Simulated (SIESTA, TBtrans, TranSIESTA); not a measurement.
# W chain with one bond drawn out by 0.3 Å: electron transport, first of a series

Aim: the trend of the conductance over a series that starts from W chain with one bond drawn out by 0.3 Å. The current runs along the third cell vector; the first and last atoms are layers of the leads.

Calculated with SIESTA 5.4.2, TranSIESTA 5.4.2 and TBtrans 5.4.2; PBE, numerical atomic orbitals (SZP), PseudoDojo norm-conserving files converted to PSML; Green functions with half-infinite leads, in the first sound run; inputs show where later runs differ.

### Step 1. The structure

The cell holds 12 atoms: 12 W. Its edges and angles: a = 9.000 Å, b = 9.000 Å, c = 27.300 Å, α = 90.0°, β = 90.0°, γ = 90.0°. Regions: left electrode layer, 4 atoms (4 W); scattering region, 4 atoms (4 W); right electrode layer, 4 atoms (4 W). Vacuum lies along a and b. The structure's axis is c.

Coordinates:

```
W
1.0
     9.00000    0.00000    0.00000
     0.00000    9.00000    0.00000
     0.00000    0.00000   27.30000
W
12
Direct
  0.50000 0.50000 0.04121
  0.50000 0.50000 0.12363
  0.50000 0.50000 0.20604
  0.50000 0.50000 0.28846
  0.50000 0.50000 0.37088
  0.50000 0.50000 0.45330
  0.50000 0.50000 0.54670
  0.50000 0.50000 0.62912
  0.50000 0.50000 0.71154
  0.50000 0.50000 0.79396
  0.50000 0.50000 0.87637
  0.50000 0.50000 0.95879
```

### Step 2. The electrode

The half-infinite leads enter through self-energies, which come from the Hamiltonian of one bulk principal layer. This run also gives the lead's Fermi level, to which the junction is matched.

ELEC.fdf reads:

```
SystemLabel ELEC
NumberOfAtoms 4
NumberOfSpecies 1
%block ChemicalSpeciesLabel
  1 74 W
%endblock ChemicalSpeciesLabel
LatticeConstant 1.0 Ang
%block LatticeVectors
  9.000000 0.000000 0.000000
  0.000000 9.000000 0.000000
  0.000000 0.000000 9.000000
%endblock LatticeVectors
AtomicCoordinatesFormat Ang
%block AtomicCoordinatesAndAtomicSpecies
  4.500000 4.500000 1.125000 1
  4.500000 4.500000 3.375000 1
  4.500000 4.500000 5.625000 1
  4.500000 4.500000 7.875000 1
%endblock AtomicCoordinatesAndAtomicSpecies
XC.Functional GGA
XC.Authors PBE
PAO.BasisSize SZP
PAO.EnergyShift 0.01 Ry
PAO.SplitNorm 0.15
Mesh.Cutoff 300 Ry
ElectronicTemperature 300 K
Spin non-polarized
MaxSCFIterations 200
SCF.MustConverge true
SCF.DM.Tolerance 0.0001
SCF.H.Tolerance 0.001 eV
SCF.Mixer.Method Pulay
SCF.Mixer.Weight 0.1
SCF.Mixer.History 10
WriteMullikenPop 1
%block kgrid.MonkhorstPack
  1 0 0 0.0
  0 1 0 0.0
  0 0 34 0.0
%endblock kgrid.MonkhorstPack
Diag.ParallelOverK true
TS.HS.Save true
TS.DE.Save true
```

Launch:

```console
> OMP_NUM_THREADS=1 mpirun -n 4 siesta ELEC.fdf > s0.lead.out
```

The log of the run:

```text
[set-up: chosen lines alone; mixer, timer, moment and ruler lines and repeats of a warning are left out throughout]
                           *  WELCOME TO SIESTA  *
reinit: Reading from file ELEC.fdf
reinit: System Label: ELEC
Semicore shell(s) with  8 electrons included in the valence for W
%block PAO.Basis                 # Define Basis set
# WARNING: This information might be incomplete!
W                     5                    # Species label, number of l-shells
 n=5   0   1                         # n, l, Nzeta
   2.777
   1.000
 n=6   0   1                         # n, l, Nzeta
   6.681
   1.000
 n=5   1   1                         # n, l, Nzeta
   3.293
   1.000
 n=6   1   1                         # n, l, Nzeta
   6.681
   1.000
 n=5   2   1                         # n, l, Nzeta
   5.647
   1.000
%endblock PAO.Basis
siesta: System type = chain
initatomlists: Number of atoms, orbitals, and projectors:      4    52   128
redata: Spin configuration                          = none
redata: Mesh Cutoff                                 =   300.0000 Ry
redata: Max. number of SCF Iter                     =      200
Total number of electrons:    56.000000
siesta: k-grid: Number of k-points = 18
Attempting to read DM from file... Failed...
InitMesh: MESH = 96 x 96 x 96 = 884736
InitMesh: Mesh cutoff (required, used) =   300.000   314.456 Ry
[...]
iscf     Eharris(eV)        E_KS(eV)     FreeEng(eV)     dDmax    Ef(eV) dHmax(eV)
   scf:    1    -8210.967743    -8224.116399    -8224.135041  1.567276 -2.113796  3.084847
   scf:    2    -8224.363802    -8224.241694    -8224.259533  0.012029 -2.236874  2.612016
   scf:    3    -8224.822126    -8224.572922    -8224.590269  0.065165 -2.865190  0.187927
   scf:    4    -8224.582794    -8224.579089    -8224.596312  0.013693 -2.896378  0.172556
   scf:    5    -8224.580354    -8224.580208    -8224.597028  0.005278 -2.747385  0.127808
   scf:    6    -8224.581039    -8224.580670    -8224.597517  0.001296 -2.788840  0.037877
   scf:    7    -8224.580438    -8224.580571    -8224.597554  0.001238 -2.808251  0.020194
   scf:    8    -8224.580661    -8224.580617    -8224.597567  0.000227 -2.803146  0.006539
   scf:    9    -8224.580639    -8224.580628    -8224.597568  0.000083 -2.802235  0.003400
mix: Pulay -- inversion failed, > SVD [rank/size] 4 / 8
   scf:   10    -8224.580647    -8224.580638    -8224.597569  0.000087 -2.801597  0.000707
SCF Convergence by DM+H criterion
max |DM_out - DM_in|         :     0.0000873359
max |H_out - H_in|      (eV) :     0.0007074183
SCF cycle converged after 10 iterations
[...]
siesta: E_KS(eV) =            -8224.5806
[...]
Max    0.000000    constrained
[...]
siesta: Final energy (eV):
siesta:  Band Struct. =   -1694.575437
siesta:       Kinetic =    2261.363618
siesta:       Hartree =    5888.322915
siesta:         Edftu =       0.000000
siesta:       Eso     =       0.000000
siesta:    Ext. field =       0.000000
siesta:         Exch. =   -1684.273186
siesta:         Corr. =    -115.789640
siesta:     Bulk bias =       0.000000
siesta:   Exch.-corr. =   -1800.062826
siesta:  Ion-electron =  -14497.201432
siesta:       Ion-ion =     -77.002913
siesta:       Ekinion =       0.000000
siesta: D3 dispersion =       0.000000
siesta:         Total =   -8224.580638
siesta:         Fermi =      -2.801597
[...]
WARNING: BASIS_ENTHALPY and BASIS_HARRIS_ENTHALPY files are deprecated. They will be removed in future releases.
[...]
Mulliken Atomic Populations:
Atom #   charge [q] valence [e]  Species
     1     0.000000   14.000000  W
     2     0.000000   14.000000  W
     3    -0.000000   14.000000  W
     4    -0.000000   14.000000  W
--------------------
 Total     0.000000
[...]
Job completed
Job completed
```

The job ended after 2.9 s (4 MPI ranks of Arm Neoverse V2, shared host; peak memory 0.72 GiB).

Numbers from this step:

- free energy: -8224.5976 eV
- Fermi energy: -2.802 eV
- orbitals: 52
- largest coupling past the next principal layer: 0 eV

SIESTA lists orbital radii in bohr. The longest on the lead's atoms, 6.68 bohr, is 3.54 Å, so two such orbitals overlap up to 7.07 Å; the nearest atoms of layers two apart are 11.25 Å apart. The projectors of the pseudopotentials let the Hamiltonian reach a little farther than the overlap.

The open system couples each principal layer to its neighbours alone. The stored Hamiltonian has no element past the next layer.

### Step 3. The junction at zero bias, case stretch 0.3 Å

This step: PBE, numerical atomic orbitals (SZP), PseudoDojo norm-conserving files converted to PSML; open system by non-equilibrium Green functions (TranSIESTA 5.4.2).

The scattering region is made self-consistent with the leads attached; the density comes from a contour in the complex plane, and the charge is free to flow in or out.

DEV.fdf reads:

```
SystemLabel DEV
NumberOfAtoms 12
NumberOfSpecies 1
%block ChemicalSpeciesLabel
  1 74 W
%endblock ChemicalSpeciesLabel
LatticeConstant 1.0 Ang
%block LatticeVectors
  9.000000 0.000000 0.000000
  0.000000 9.000000 0.000000
  0.000000 0.000000 27.300000
%endblock LatticeVectors
AtomicCoordinatesFormat Ang
%block AtomicCoordinatesAndAtomicSpecies
  4.500000 4.500000 1.125000 1
  4.500000 4.500000 3.375000 1
  4.500000 4.500000 5.625000 1
  4.500000 4.500000 7.875000 1
  4.500000 4.500000 10.125000 1
  4.500000 4.500000 12.375000 1
  4.500000 4.500000 14.925000 1
  4.500000 4.500000 17.175000 1
  4.500000 4.500000 19.425000 1
  4.500000 4.500000 21.675000 1
  4.500000 4.500000 23.925000 1
  4.500000 4.500000 26.175000 1
%endblock AtomicCoordinatesAndAtomicSpecies
XC.Functional GGA
XC.Authors PBE
PAO.BasisSize SZP
PAO.EnergyShift 0.01 Ry
PAO.SplitNorm 0.15
Mesh.Cutoff 300 Ry
ElectronicTemperature 300 K
Spin non-polarized
MaxSCFIterations 200
SCF.MustConverge true
SCF.DM.Tolerance 0.002
SCF.H.Tolerance 0.03 eV
TS.SCF.DM.Tolerance 0.0001
TS.SCF.H.Tolerance 2.205e-04 Ry
SCF.Mixer.Method Pulay
SCF.Mixer.Weight 0.1
SCF.Mixer.History 10
WriteMullikenPop 1
%block kgrid.MonkhorstPack
  1 0 0 0.0
  0 1 0 0.0
  0 0 6 0.0
%endblock kgrid.MonkhorstPack
%block TS.Elecs
  Left
  Right
%endblock TS.Elecs
%block TS.Elec.Left
  HS ELEC.TSHS
  DM-init bulk
  chemical-potential Left
  semi-inf-direction -A3
  electrode-position 1
  bulk true
  Eta 0.0001 eV
  Out-of-core true
  tbt.Out-of-core false
%endblock TS.Elec.Left
%block TS.Elec.Right
  HS ELEC.TSHS
  DM-init bulk
  chemical-potential Right
  semi-inf-direction +A3
  electrode-position end -1
  bulk true
  Eta 0.0001 eV
  Out-of-core true
  tbt.Out-of-core false
%endblock TS.Elec.Right
%block TS.ChemPots
  Left
  Right
%endblock TS.ChemPots
%block TS.ChemPot.Left
  mu V/2
  contour.eq
    begin
      C-Left
      T-Left
    end
%endblock TS.ChemPot.Left
%block TS.Contour.C-Left
  part circle
  from -100.0 eV + V/2 to -10 kT + V/2
  points 40
  method g-legendre
%endblock TS.Contour.C-Left
%block TS.Contour.T-Left
  part tail
  from prev to inf
  points 10
  method g-fermi
%endblock TS.Contour.T-Left
%block TS.ChemPot.Right
  mu -V/2
  contour.eq
    begin
      C-Right
      T-Right
    end
%endblock TS.ChemPot.Right
%block TS.Contour.C-Right
  part circle
  from -100.0 eV - V/2 to -10 kT - V/2
  points 40
  method g-legendre
%endblock TS.Contour.C-Right
%block TS.Contour.T-Right
  part tail
  from prev to inf
  points 10
  method g-fermi
%endblock TS.Contour.T-Right
TS.Elecs.Neglect.Principal true
TS.Contours.Eq.Pole 2.5 eV
%block TS.Contours.nEq
  neq
%endblock TS.Contours.nEq
%block TS.Contour.nEq.neq
  part line
  from -|V|/2 - 5 kT to |V|/2 + 5 kT
  delta 0.02 eV
  method mid-rule
%endblock TS.Contour.nEq.neq
SaveElectrostaticPotential true
DM.UseSaveDM true
SolutionMethod transiesta
TS.Voltage 0 eV
TS.SCF.dQ.Converge false
TS.Contours.nEq.Eta 0.005 eV
```

Launch:

```console
> OMP_NUM_THREADS=1 mpirun -n 4 siesta DEV.fdf > s0.scf0.out
```

The log of the run:

```text
[set-up: chosen lines alone; mixer, timer, moment and ruler lines and repeats of a warning are left out throughout]
                           *  WELCOME TO SIESTA  *
reinit: Reading from file DEV.fdf
reinit: System Label: DEV
Semicore shell(s) with  8 electrons included in the valence for W
# WARNING: This information might be incomplete!
siesta: System type = chain
initatomlists: Number of atoms, orbitals, and projectors:     12   156   384
redata: Spin configuration                          = none
redata: Mesh Cutoff                                 =   300.0000 Ry
redata: Max. number of SCF Iter                     =      200
Total number of electrons:   168.000000
siesta: k-grid: Number of k-points = 4
ts: Voltage                                         =    0.0000 Volts
ts: Electronic temperature                          =  300.000000 K
ts: Solution method                                 =    BTD
ts:           >> Electrodes <<
ts: >> Left
ts:   Semi-infinite direction for electrode         = negative wrt. E3
ts:   Chemical shift                                =    0.000000 eV
ts:   Electronic temperature                        =  300.000000 K
ts:   Bulk H, S in electrode region                 =    T
ts: >> Right
ts:   Semi-infinite direction for electrode         = positive wrt. E3
ts:   Chemical shift                                =    0.000000 eV
ts:   Electronic temperature                        =  300.000000 K
ts:   Bulk H, S in electrode region                 =    T
ts:            >> Residual contour <<
ts:    Number of poles                              =   16
ts:          >> Equilibrium contour <<
 Left principal cell is perfect!
 Right principal cell is perfect!
Attempting to read DM, EDM from TSDE file... Failed...
Attempting to read DM from file... Failed...
transiesta: Initialization run using siesta
InitMesh: MESH = 96 x 96 x 288 = 2654208
InitMesh: Mesh cutoff (required, used) =   300.000   307.583 Ry
[...]
iscf     Eharris(eV)        E_KS(eV)     FreeEng(eV)     dDmax    Ef(eV) dHmax(eV)
   scf:    1   -24619.510342   -24666.136505   -24666.187611  1.571160 -2.075090 15.998587
   scf:    2   -24347.134661   -24576.826481   -24576.893752  0.804590 -2.489604 54.641096
   scf:    3   -24650.563083   -24669.307903   -24669.382034  0.536117 -2.188436 11.166781
   scf:    4   -24669.213805   -24669.978196   -24670.050214  0.094767 -2.227185 10.997679
   scf:    5   -24672.485921   -24671.815772   -24671.879002  0.086186 -2.418863  6.262399
   scf:    6   -24673.586226   -24673.457872   -24673.513933  0.116979 -2.946150  0.621827
   scf:    7   -24673.540653   -24673.522355   -24673.575787  0.022163 -2.983884  0.520883
   scf:    8   -24673.510803   -24673.531421   -24673.583610  0.013862 -2.999456  0.251189
   scf:    9   -24673.508647   -24673.523712   -24673.576081  0.010263 -2.982627  0.391241
   scf:   10   -24673.539863   -24673.532400   -24673.584894  0.002821 -2.976694  0.339230
   scf:   11   -24673.507492   -24673.532248   -24673.585175  0.015355 -2.925042  0.429375
   scf:   12   -24673.538060   -24673.545185   -24673.597488  0.009372 -2.939634  0.087816
   scf:   13   -24673.545761   -24673.545795   -24673.598335  0.002206 -2.934973  0.042833
   scf:   14   -24673.545906   -24673.545911   -24673.598412  0.000773 -2.934913  0.010565
SCF Convergence by DM+H criterion
max |DM_out - DM_in|         :     0.0007734306
max |H_out - H_in|      (eV) :     0.0105651456
SCF cycle converged after 14 iterations
[...]
*  WELCOME TO TRANSIESTA  *
[...]
transiesta: Initializing bulk DM in electrodes.
[...]
transiesta: Charge distribution, target =    168.00000
Total charge                  [Q]  :    167.95890
Device                        [D]  :     54.81042
Left                          [E1] :    54.78648
Left                 / device [C1] :     1.18100
Right                         [E2] :    54.78648
Right                / device [C2] :     1.18099
Other                         [O]  :      1.21352
Excess charge                [dQ]  : -4.11040E-02
ts-q:         D        E1        C1        E2        C2         dQ
ts-q:    55.023    54.786     1.195    54.786     1.197  0.202E+00
[...]
iscf     Eharris(eV)        E_KS(eV)     FreeEng(eV)     dDmax    Ef(eV) dHmax(eV)
ts-scf:    1   -31943.430286   -31942.634334   -31942.634334  0.028587 -2.934913  1.522392
ts-q:    53.713    54.786     1.151    54.786     1.147 -0.120E+01
ts-scf:    2   -31915.483525   -31933.065896   -31933.065896  0.120085 -2.934913 10.090954
ts-q:    54.863    54.786     1.189    54.786     1.187  0.260E-01
ts-scf:    3   -31947.715090   -31941.988826   -31941.988826  0.118124 -2.934913  0.582976
ts-q:    54.838    54.786     1.191    54.786     1.192  0.751E-02
ts-scf:    4   -31942.359864   -31942.180044   -31942.180044  0.009300 -2.934913  0.132177
ts-q:    54.830    54.786     1.193    54.786     1.192  0.223E-02
ts-scf:    5   -31942.556110   -31942.368803   -31942.368803  0.002056 -2.934913  0.091593
ts-q:    54.817    54.786     1.196    54.786     1.195 -0.506E-02
ts-scf:    6   -31943.299444   -31942.834951   -31942.834951  0.004471 -2.934913  0.046219
ts-q:    54.845    54.786     1.196    54.786     1.196  0.240E-01
ts-scf:    7   -31943.443379   -31943.139050   -31943.139050  0.005183 -2.934913  0.234050
ts-q:    54.835    54.786     1.196    54.786     1.196  0.130E-01
ts-scf:    8   -31943.054315   -31943.097433   -31943.097433  0.001517 -2.934913  0.130723
ts-q:    54.742    54.786     1.193    54.786     1.192 -0.868E-01
ts-scf:    9   -31942.012810   -31942.581402   -31942.581402  0.008109 -2.934913  0.651098
ts-q:    54.828    54.786     1.196    54.786     1.196  0.640E-02
ts-scf:   10   -31943.441504   -31943.014128   -31943.014128  0.007703 -2.934913  0.078793
ts-q:    54.822    54.786     1.195    54.786     1.195 -0.153E-03
ts-scf:   11   -31942.922137   -31942.968640   -31942.968640  0.000681 -2.934913  0.024331
ts-q:    54.820    54.786     1.195    54.786     1.195 -0.230E-02
ts-scf:   12   -31942.951042   -31942.960002   -31942.960002  0.000243 -2.934913  0.008527
ts-q:    54.819    54.786     1.195    54.786     1.195 -0.343E-02
ts-scf:   13   -31942.948078   -31942.954125   -31942.954125  0.000123 -2.934913  0.000468
ts-q:    54.819    54.786     1.195    54.786     1.195 -0.341E-02
ts-scf:   14   -31942.953936   -31942.954029   -31942.954029  0.000007 -2.934913  0.000226
SCF Convergence by DM+H criterion
max |DM_out - DM_in|         :     0.0000065778
max |H_out - H_in|      (eV) :     0.0002260214
     Q(TS) - Q(dev)          :    -0.0034080124
SCF cycle converged after 14 iterations
[...]
siesta: E_KS(eV) =           -24673.6150
[...]
Max    2.517192    constrained
[...]
Max    2.517192    constrained
[...]
transiesta: Charge distribution, target =    168.00000
Total charge                  [Q]  :    167.99659
Device                        [D]  :     54.81937
Left                          [E1] :    54.78648
Left                 / device [C1] :     1.19537
Right                         [E2] :    54.78648
Right                / device [C2] :     1.19537
Other                         [O]  :      1.21352
Excess charge                [dQ]  : -3.40801E-03
[...]
siesta: Final energy (eV):
siesta:  Band Struct. =   -5102.421841
siesta:       Kinetic =    6777.056720
siesta:       Hartree =   17512.250908
siesta:         Edftu =       0.000000
siesta:       Eso     =       0.000000
siesta:    Ext. field =       0.000000
siesta:         Exch. =   -5050.633881
siesta:         Corr. =    -347.013942
siesta:     Bulk bias =       0.000000
siesta:   Exch.-corr. =   -5397.647824
siesta:  Ion-electron =  -43201.168014
siesta:       Ion-ion =    -364.106811
siesta:       Ekinion =       0.000000
siesta: D3 dispersion =       0.000000
siesta:         Total =  -24673.615022
ts:         E-dN  =       0.000000
ts:     Band Stru =   -1699.305537
ts:       Kinetic =    2266.763603
ts:      Ion-elec =  -45960.213905
ts:         Total =  -31942.954029
siesta:         Fermi =      -2.934913
siesta: Atomic forces (eV/Ang):
siesta:      1    0.000000   -0.000000    0.008146
siesta:      2   -0.000000    0.000000    0.021011
siesta:      3   -0.000000   -0.000000   -0.153869
siesta:      4   -0.000000    0.000000   -0.591327
siesta:      5   -0.000000   -0.000000    2.517125
siesta:      6    0.000000    0.000000    0.965823
siesta:      7   -0.000000    0.000000   -0.965761
siesta:      8   -0.000000   -0.000000   -2.517192
siesta:      9    0.000000    0.000000    0.591378
siesta:     10   -0.000000    0.000000    0.153869
siesta:     11   -0.000000    0.000000   -0.021036
siesta:     12   -0.000000   -0.000000   -0.008167
siesta: ----------------------------------------
siesta:    Tot   -0.000000   -0.000000   -0.000000
[...]
WARNING: BASIS_ENTHALPY and BASIS_HARRIS_ENTHALPY files are deprecated. They will be removed in future releases.
[...]
Mulliken Atomic Populations:
Atom #   charge [q] valence [e]  Species
     1     0.000000   14.000000  W
     2     0.000000   14.000000  W
     3     0.000111   13.999889  W
     4     0.008960   13.991040  W
     5    -0.079735   14.079735  W
     6     0.072363   13.927637  W
     7     0.072362   13.927638  W
     8    -0.079727   14.079727  W
     9     0.008964   13.991036  W
    10     0.000111   13.999889  W
    11    -0.000000   14.000000  W
    12    -0.000000   14.000000  W
--------------------
 Total     0.003408
[...]
dhscf: Vacuum level (max, mean) =   -0.104386   -0.129838 eV
[...]
Job completed
Job completed
```

It took 16 s on 4 MPI ranks; peak memory 0.97 GiB.

Numbers from this step:

* orbitals: 156
* excess charge of the open region: -0.00341 e

The open region is not held to a fixed charge; it ends 0.0034 electron under neutrality, which is small.

(Continued in part 2 of 5.)

[Logs are printed without paths, hosts, clocks, repeated set-up lines and the standing remarks that a program may print on its own settings, such as how far it seeks lower states.]

[Hosts, paths, dates, database ids (printed as entryN), source tags and the programs' standing remarks are cut or masked in the printed files.]

[The hand estimate by Mott's formula is printed only where it lies within 25 % of the full integral.]
